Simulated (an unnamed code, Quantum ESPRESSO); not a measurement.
# Band edges of 1T-CaCl2, 1 layer under strain, part 2 of 2

Wanted: deformation of the bands of 1T-CaCl2, 1 layer, driven from Python.

Quantum ESPRESSO 7.5; plane-wave DFT, PBE, GBRV ultrasoft pseudopotentials; geometry by the unnamed code with PAW datasets.

So far: Set-up; Geometry from the unnamed code.

### Step 3. Running the series

Under ESM bc1 levels count from the vacuum, or from the mean of the two vacuum levels where the sheet has a dipole, so band edges at unlike strains can be compared.

Level of this step: plane-wave DFT, PBE, GBRV ultrasoft pseudopotentials (Quantum ESPRESSO 7.5).

The input, run.py:

```python
import json
import numpy as np
from ase import Atoms
from ase.calculators.espresso import Espresso, EspressoProfile

profile = EspressoProfile(command='mpirun -n 2 pw.x -nk 2', pseudo_dir='../pseudo')
pseudopotentials = {'Ca': 'ca_pbe_v1.uspp.F.UPF', 'Cl': 'cl_pbe_v1.4.uspp.F.UPF'}
system = {'ecutwfc': 40, 'ecutrho': 200, 'occupations': 'smearing', 'smearing': 'fd', 'degauss': 0.002}


def calculator(name, kpts, **extra):
    data = dict(control=dict(tprnfor=True, verbosity='high', disk_io='none'),
                system=system | extra,
                electrons=dict(conv_thr=1e-09, mixing_beta=0.4, mixing_mode='plain',
                               electron_maxstep=100))
    return Espresso(profile=profile, directory=name, pseudopotentials=pseudopotentials, kpts=kpts, input_data=data)


def centre(atoms):
    z = atoms.positions[:, 2]
    atoms.positions[:, 2] -= (z.max() + z.min()) / 2  # ESM wants the slab about z = 0
    return atoms

sheet = Atoms(
    ['Cl', 'Ca', 'Cl'],
    scaled_positions=[
        [0.6666666667, 0.3333333333, 0.4231595501],
        [0.0000000000, 0.0000000000, 0.4999999969],
        [0.3333333333, 0.6666666667, 0.5768404530]],
    cell=[
        [4.127219323136, 0.000000000000, 0.000000000000],
        [-2.063609661568, 3.574276780826, 0.000000000000],
        [0.000000000000, 0.000000000000, 18.247314161500]],
    pbc=True)

rows = []
for strain in [-0.03, -0.015, 0.0, 0.015, 0.03]:
    atoms = sheet.copy()
    atoms.set_cell(sheet.cell.array * [[1 + strain], [1 + strain], [1]], scale_atoms=True)
    atoms = centre(atoms)
    atoms.calc = calculator(f's{strain:+.3f}', (12, 12, 1), assume_isolated='esm', esm_bc='bc1', nbnd=16)
    energy = atoms.get_potential_energy()
    levels = np.array([atoms.calc.get_eigenvalues(kpt=i) for i in range(len(atoms.calc.get_ibz_k_points()))])
    top, bottom = levels[:, 11].max(), levels[:, 12].min()
    direct = (levels[:, 12] - levels[:, 11]).min()
    rows.append([strain, energy, top, bottom, direct])
    print(f'strain {strain:+.3f}: E = {energy:.5f} eV, valence top {top:.3f}, conduction bottom {bottom:.3f}, '
          f'gap {bottom - top:.3f}, least direct gap {direct:.3f} eV')

x, energy, top, bottom, direct = np.array(rows).T
area = np.linalg.norm(np.cross(*sheet.cell[:2]))
stiffness = np.polyfit(x, energy, 2)[0] / area * 16.0218  # C11 + C12, heights clamped
print(f'valence and conduction edges move by {np.polyfit(x, top, 1)[0]:.2f} and {np.polyfit(x, bottom, 1)[0]:.2f} eV per unit biaxial strain')
print(f'C11 + C12 with clamped heights: {stiffness:.1f} N/m')
json.dump(dict(rows=rows, stiffness=stiffness), open('result.json', 'w'))
```

Run with:

```console
> OMP_NUM_THREADS=1 python run.py
```

The log of the run:

```text
strain -0.030: E = -1932.47042 eV, valence top -8.218, conduction bottom -2.385, gap 5.833, least direct gap 6.111 eV
strain -0.015: E = -1932.50480 eV, valence top -8.193, conduction bottom -2.371, gap 5.822, least direct gap 6.076 eV
strain +0.000: E = -1932.51585 eV, valence top -8.166, conduction bottom -2.364, gap 5.802, least direct gap 6.033 eV
strain +0.015: E = -1932.50596 eV, valence top -8.136, conduction bottom -2.364, gap 5.773, least direct gap 5.984 eV
strain +0.030: E = -1932.47732 eV, valence top -8.105, conduction bottom -2.369, gap 5.735, least direct gap 5.886 eV
valence and conduction edges move by 1.90 and 0.26 eV per unit biaxial strain
C11 + C12 with clamped heights: 50.7 N/m
```

The input that ASE wrote for the first run, and its log:

```
&CONTROL
   verbosity        = 'high'
   tprnfor          = .true.
   disk_io          = 'none'
   pseudo_dir       = '../pseudo'
/
&SYSTEM
   nbnd             = 16
   ecutwfc          = 40
   ecutrho          = 200
   occupations      = 'smearing'
   degauss          = 0.002
   smearing         = 'fd'
   assume_isolated  = 'esm'
   esm_bc           = 'bc1'
   ntyp             = 2
   nat              = 3
   ibrav            = 0
/
&ELECTRONS
   electron_maxstep = 100
   conv_thr         = 1e-09
   mixing_mode      = 'plain'
   mixing_beta      = 0.4
/
&IONS
/
&CELL
/
&FCP
/
&RISM
/
ATOMIC_SPECIES
Cl 35.45 cl_pbe_v1.4.uspp.F.UPF
Ca 40.078 ca_pbe_v1.uspp.F.UPF

K_POINTS automatic
12 12 1  0 0 0

CELL_PARAMETERS angstrom
4.00340274344192 0.00000000000000 0.00000000000000
-2.00170137172096 3.46704847740122 0.00000000000000
0.00000000000000 0.00000000000000 18.24731416150000

ATOMIC_POSITIONS angstrom
Cl 2.0017013719 1.1556828257 -1.4021318579  
Ca 0.0000000000 0.0000000000 -0.0000000849  
Cl -0.0000000002 2.3113656517 1.4021318579
```

```text
Program PWSCF v.7.5 starts
[citation notice left out]

     Parallel version (MPI & OpenMP), running on       2 processor cores
     Number of MPI processes:                 2
     Threads/MPI process:                     1

     MPI processes distributed on     1 nodes
[... 1 line left out ...]

Warning: card &CELL ignored
Warning: card &FCP ignored
Warning: card &RISM ignored

     Current dimensions of program PWSCF are:
     Max number of different atomic species (ntypx) = 10
     Max number of k-points (npk) =  40000
     Max angular momentum in pseudopotentials (lmaxx) =  4
     Message from routine setup:
     using ibrav=0 with symmetry is DISCOURAGED, use correct ibrav instead

     K-points division:     npool     =       2
     Subspace diagonalization in iterative solution of the eigenvalue problem:
     a serial algorithm will be used

     G-vector sticks info
     --------------------
     sticks:   dense  smooth     PW     G-vecs:    dense   smooth      PW
     Sum         793     637    187                81479    58459    9441

     Using Slab Decomposition

     bravais-lattice index     =            0
     lattice parameter (alat)  =       7.5653  a.u.
     unit-cell volume          =    1709.1680 (a.u.)^3
     number of atoms/cell      =            3
     number of atomic types    =            2
     number of electrons       =        24.00
     number of Kohn-Sham states=           16
     kinetic-energy cutoff     =      40.0000  Ry
     charge density cutoff     =     200.0000  Ry
     scf convergence threshold =      1.0E-09
     mixing beta               =       0.4000
     number of iterations used =            8  plain     mixing
     Exchange-correlation= SLA  PW   PBE  PBE
                           (   1   4   3   4   0   0   0)

     Effective Screening Medium Method
     =================================
     Boundary Conditions: Vacuum-Slab-Vacuum
     total charge in unit cell        =   0.0000
     grid points for fit at edges     =        4

[... 10 lines left out ...]
     PseudoPot. # 1 for Cl read from file:
     ../pseudo/cl_pbe_v1.4.uspp.F.UPF
     Pseudo is Ultrasoft + core correction, Zval =  7.0
     Generated by new atomic code, or converted to UPF format
     Using radial grid of  909 points,  6 beta functions with:
                l(1) =   0
                l(2) =   0
                l(3) =   1
                l(4) =   1
                l(5) =   2
                l(6) =   2
     Q(r) pseudized with  8 coefficients,  rinner =    1.300   1.300   1.300
                                                       1.300   1.300

     PseudoPot. # 2 for Ca read from file:
     ../pseudo/ca_pbe_v1.uspp.F.UPF
     Pseudo is Ultrasoft + core correction, Zval = 10.0
     Generated by new atomic code, or converted to UPF format
     Using radial grid of  845 points,  6 beta functions with:
                l(1) =   0
[... 578 lines left out ...]

     End of self-consistent calculation

          k = 0.0000 0.0000 0.0000 (  7347 PWs)   bands (ev):

   -45.9856 -27.0931 -26.9767 -26.9767 -20.9790 -20.4756  -9.8467  -9.1329
    -9.1329  -8.3637  -8.2853  -8.2853  -1.8462  -1.6100  -1.6100  -0.9968

     occupation numbers
     1.0000   1.0000   1.0000   1.0000   1.0000   1.0000   1.0000   1.0000
     1.0000   1.0000   1.0000   1.0000   0.0000   0.0000   0.0000   0.0000

[... 108 lines left out ...]

     the Fermi energy is    -5.1841 ev

!    total energy              =    -142.03396841 Ry
     estimated scf accuracy    <          6.7E-10 Ry
     smearing contrib. (-TS)   =       0.00000000 Ry
     internal energy E=F+TS    =    -142.03396841 Ry

     The total energy is F=E-TS. E is the sum of the following terms:
     one-electron contribution =     336.93971936 Ry
     hartree contribution      =    -170.05914494 Ry
     xc contribution           =     -30.94510301 Ry
     ewald contribution        =    -277.96943982 Ry

     convergence has been achieved in  24 iterations

     negative rho (up, down):  2.801E-02 0.000E+00

     Forces acting on atoms (cartesian axes, Ry/au):

     atom    1 type  1   force =    -0.00000000   -0.00000000   -0.01161712
     atom    2 type  2   force =    -0.00000000    0.00000000    0.00000000
     atom    3 type  1   force =    -0.00000000   -0.00000000    0.01161712
     The non-local contrib.  to forces
     atom    1 type  1   force =     0.00000000    0.00000000    0.09112584
     atom    2 type  2   force =     0.00000000    0.00000000    0.00000000
     atom    3 type  1   force =    -0.00000000   -0.00000000   -0.09112584
     The ionic contribution  to forces
     atom    1 type  1   force =    -0.00000000    0.00000000  -26.65547653
     atom    2 type  2   force =    -0.00000000   -0.00000000   -0.00000085
     atom    3 type  1   force =     0.00000000   -0.00000000   26.65547739
     The local contribution  to forces
     atom    1 type  1   force =    -0.00000000    0.00000000   26.55353794
     atom    2 type  2   force =    -0.00000000    0.00000000    0.00000936
     atom    3 type  1   force =     0.00000000   -0.00000000  -26.55353806
     The core correction contribution to forces
     atom    1 type  1   force =     0.00000000   -0.00000000   -0.00082496
     atom    2 type  2   force =     0.00000000   -0.00000000   -0.00000007
     atom    3 type  1   force =    -0.00000000    0.00000000    0.00082496
     The Hubbard contrib.    to forces
     atom    1 type  1   force =     0.00000000    0.00000000    0.00000000
     atom    2 type  2   force =     0.00000000    0.00000000    0.00000000
     atom    3 type  1   force =     0.00000000    0.00000000    0.00000000
     The SCF correction term to forces
     atom    1 type  1   force =    -0.00000000    0.00000000    0.00002096
     atom    2 type  2   force =     0.00000000    0.00000000   -0.00000000
     atom    3 type  1   force =     0.00000000   -0.00000000   -0.00002096

     Total force =     0.016429     Total SCF correction =     0.000030
     Message from routine punch:
     Nothing written, as per user request (disk_io='none')

[... 1 line left out ...]

[... 1 line left out ...]

[... 1 line left out ...]

[... 3 lines left out ...]

[... 1 line left out ...]

[... 2 lines left out ...]

[... 1 line left out ...]

[... 1 line left out ...]

=------------------------------------------------------------------------------=
   JOB DONE.
=------------------------------------------------------------------------------=
```

This step gave:

```
biaxial stiffness : 50.68 N/m
```

Table of band edge from the vacuum level by biaxial strain:

```
biaxial strain (%)  valence top (eV)  conduction bottom (eV)
             -3.00             -8.22                   -2.39
             -1.50             -8.19                   -2.37
              0.00             -8.17                   -2.36
              1.50             -8.14                   -2.36
              3.00             -8.10                   -2.37
```

Gap against biaxial strain:

```
biaxial strain (%)  on the mesh (eV)  least direct (eV)
             -3.00              5.83               6.11
             -1.50              5.82               6.08
              0.00              5.80               6.03
              1.50              5.77               5.98
              3.00              5.74               5.89
```

The energy over the lowest by biaxial strain:

```
biaxial strain (%)  energy over the lowest (meV)
             -3.00                          45.4
             -1.50                          11.0
              0.00                             0
              1.50                          9.89
              3.00                          38.5
```

### Step 4. Running the series: PBEsol, GBRV ultrasoft

Level of this step: plane-wave DFT, PBEsol, GBRV ultrasoft pseudopotentials (Quantum ESPRESSO 7.5).

run.py, as its differences from the input of step 3:

```diff
@@ -6,3 +6,3 @@
 profile = EspressoProfile(command='mpirun -n 2 pw.x -nk 2', pseudo_dir='../pseudo')
-pseudopotentials = {'Ca': 'ca_pbe_v1.uspp.F.UPF', 'Cl': 'cl_pbe_v1.4.uspp.F.UPF'}
+pseudopotentials = {'Ca': 'ca_pbesol_v1.uspp.F.UPF', 'Cl': 'cl_pbesol_v1.4.uspp.F.UPF'}
 system = {'ecutwfc': 40, 'ecutrho': 200, 'occupations': 'smearing', 'smearing': 'fd', 'degauss': 0.002}
```

Run with:

```console
> OMP_NUM_THREADS=1 python run.py
```

The log of the run:

```text
strain -0.030: E = -1928.98865 eV, valence top -8.213, conduction bottom -2.479, gap 5.734, least direct gap 6.018 eV
strain -0.015: E = -1928.99377 eV, valence top -8.188, conduction bottom -2.458, gap 5.729, least direct gap 5.989 eV
strain +0.000: E = -1928.97733 eV, valence top -8.160, conduction bottom -2.444, gap 5.716, least direct gap 5.953 eV
strain +0.015: E = -1928.94164 eV, valence top -8.130, conduction bottom -2.436, gap 5.694, least direct gap 5.909 eV
strain +0.030: E = -1928.88879 eV, valence top -8.098, conduction bottom -2.435, gap 5.664, least direct gap 5.812 eV
valence and conduction edges move by 1.91 and 0.74 eV per unit biaxial strain
C11 + C12 with clamped heights: 46.6 N/m
```

This step gave:

| Item | Value |
| --- | --- |
| biaxial stiffness | 46.61 N/m |

The band edge from the vacuum level by biaxial strain:

```
biaxial strain (%)  valence top (eV)  conduction bottom (eV)
             -3.00             -8.21                   -2.48
             -1.50             -8.19                   -2.46
              0.00             -8.16                   -2.44
              1.50             -8.13                   -2.44
              3.00             -8.10                   -2.43
```

The gap by biaxial strain:

```
biaxial strain (%)  on the mesh (eV)  least direct (eV)
             -3.00              5.73               6.02
             -1.50              5.73               5.99
              0.00              5.72               5.95
              1.50              5.69               5.91
              3.00              5.66               5.81
```

Energy over the lowest against biaxial strain:

```
biaxial strain (%)  energy over the lowest (meV)
             -3.00                          5.11
             -1.50                             0
              0.00                          16.4
              1.50                          52.1
              3.00                           105
```

### Step 5. The script, with ecutrho = 20

Another try, with an input changed as a hurried user might.

Level of this step: plane-wave DFT, PBE, GBRV ultrasoft pseudopotentials (Quantum ESPRESSO 7.5).

run.py, as its differences from the input of step 3:

```diff
@@ -7,3 +7,3 @@
 pseudopotentials = {'Ca': 'ca_pbe_v1.uspp.F.UPF', 'Cl': 'cl_pbe_v1.4.uspp.F.UPF'}
-system = {'ecutwfc': 40, 'ecutrho': 200, 'occupations': 'smearing', 'smearing': 'fd', 'degauss': 0.002}
+system = {'ecutwfc': 40, 'ecutrho': 20, 'occupations': 'smearing', 'smearing': 'fd', 'degauss': 0.002}
 
@@ -14,3 +14,3 @@
                 electrons=dict(conv_thr=1e-09, mixing_beta=0.4, mixing_mode='plain',
-                               electron_maxstep=100))
+                               electron_maxstep=60))
     return Espresso(profile=profile, directory=name, pseudopotentials=pseudopotentials, kpts=kpts, input_data=data)
@@ -36,3 +36,3 @@
 rows = []
-for strain in [-0.03, -0.015, 0.0, 0.015, 0.03]:
+for strain in [-0.03, -0.015, 0.0]:
     atoms = sheet.copy()
```

Run with:

```console
> OMP_NUM_THREADS=1 python run.py
```

The log of the run:

```text
subprocess.CalledProcessError: the calculator's command failed
```

The job ended.

The input that ASE wrote for the run that failed, and its log:

```
&CONTROL
   verbosity        = 'high'
   tprnfor          = .true.
   disk_io          = 'none'
   pseudo_dir       = '../pseudo'
/
&SYSTEM
   nbnd             = 16
   ecutwfc          = 40
   ecutrho          = 20
   occupations      = 'smearing'
   degauss          = 0.002
   smearing         = 'fd'
   assume_isolated  = 'esm'
   esm_bc           = 'bc1'
   ntyp             = 2
   nat              = 3
   ibrav            = 0
/
&ELECTRONS
   electron_maxstep = 60
   conv_thr         = 1e-09
   mixing_mode      = 'plain'
   mixing_beta      = 0.4
/
&IONS
/
&CELL
/
&FCP
/
&RISM
/
ATOMIC_SPECIES
Cl 35.45 cl_pbe_v1.4.uspp.F.UPF
Ca 40.078 ca_pbe_v1.uspp.F.UPF

K_POINTS automatic
12 12 1  0 0 0

CELL_PARAMETERS angstrom
4.00340274344192 0.00000000000000 0.00000000000000
-2.00170137172096 3.46704847740122 0.00000000000000
0.00000000000000 0.00000000000000 18.24731416150000

ATOMIC_POSITIONS angstrom
Cl 2.0017013719 1.1556828257 -1.4021318579  
Ca 0.0000000000 0.0000000000 -0.0000000849  
Cl -0.0000000002 2.3113656517 1.4021318579
```

```text
Program PWSCF v.7.5 starts
[citation notice left out]

     Parallel version (MPI & OpenMP), running on       2 processor cores
     Number of MPI processes:                 2
     Threads/MPI process:                     1

     MPI processes distributed on     1 nodes
[... 1 line left out ...]

Warning: card &CELL ignored
Warning: card &FCP ignored
Warning: card &RISM ignored

     Current dimensions of program PWSCF are:
     Max number of different atomic species (ntypx) = 10
     Max number of k-points (npk) =  40000
     Max angular momentum in pseudopotentials (lmaxx) =  4

 %%%%%%%%%%%%%%%%%%%%%%%%%%%%%%%%%%%%%%%%%%%%%%%%%%%%%%%%%%%%%%%%%%%%%%%%%%%%%%
     Error in routine set_cutoff (1):
     ecutrho <= ecutwfc?!?
 %%%%%%%%%%%%%%%%%%%%%%%%%%%%%%%%%%%%%%%%%%%%%%%%%%%%%%%%%%%%%%%%%%%%%%%%%%%%%%

     stopping ...
```

The input was rejected at the start.

The fault put into the input: a density cutoff under four times the waves' (ecutrho = 20).

ecutrho can't lie under ecutwfc; four times for norm-conserving files and more for ultrasoft ones is the rule.

### Step 6. By hand

Under equal strain ε in the plane, E = A (C11 + C12) ε². From the points at ±1.5 %: d²E/dε² = (11.05 + 9.89 − 2 × 0.00) meV / 0.015² = 93 eV, and 93/(2 × 14.752 Å²) × 16.02 = 51 N/m.

### Step 7. Results

```yaml
c11_c12_heights_clamped_pbe_gbrv_ultrasoft: 51 N/m
gap_on_the_mesh_at_zero_strain_pbe_gbrv_ultrasoft: 5.80 eV
valence_top_below_the_vacuum_at_zero_strain_pbe_gbrv_ultrasoft: 8.17 eV
shift_of_the_valence_top_per_unit_biaxial_strain_pbe_gbrv_ultrasoft: 1.9 eV
shift_of_the_conduction_bottom_per_unit_biaxial_strain_pbe_gbrv_ultrasoft: 0.3 eV
c11_c12_heights_clamped_pbesol_gbrv_ultrasoft: 47 N/m
gap_on_the_mesh_at_zero_strain_pbesol_gbrv_ultrasoft: 5.72 eV
valence_top_below_the_vacuum_at_zero_strain_pbesol_gbrv_ultrasoft: 8.16 eV
shift_of_the_valence_top_per_unit_biaxial_strain_pbesol_gbrv_ultrasoft: 1.9 eV
shift_of_the_conduction_bottom_per_unit_biaxial_strain_pbesol_gbrv_ultrasoft: 0.7 eV
```

The sheet's biaxial stiffness comes to 51 N/m and its gap at zero strain to 5.80 eV (PBE, GBRV ultrasoft). From −3 % to +3 % the gap on the mesh goes from 5.83 to 5.74 eV; it is indirect at every strain. Heights are clamped under strain, which makes a sheet with several atomic planes too stiff. Zero strain is the PBE cell; under PBEsol the energy is lowest near -2.0 %, so its stiffness is taken away from its own minimum. Semilocal gaps are too small.

[Logs are printed without paths, hosts, clocks, repeated set-up lines and the standing remarks that a program may print on its own settings, such as how far it seeks lower states.]

[Hosts, paths, dates, database ids (printed as entryN), source tags and the programs' standing remarks are cut or masked in the printed files.]

[Maps of the electrostatic potential energy from the unnamed code leave out the sawtooth potential of an applied field or a dipole correction, so their vacuum need not be flat; planar profiles and work functions include it.]
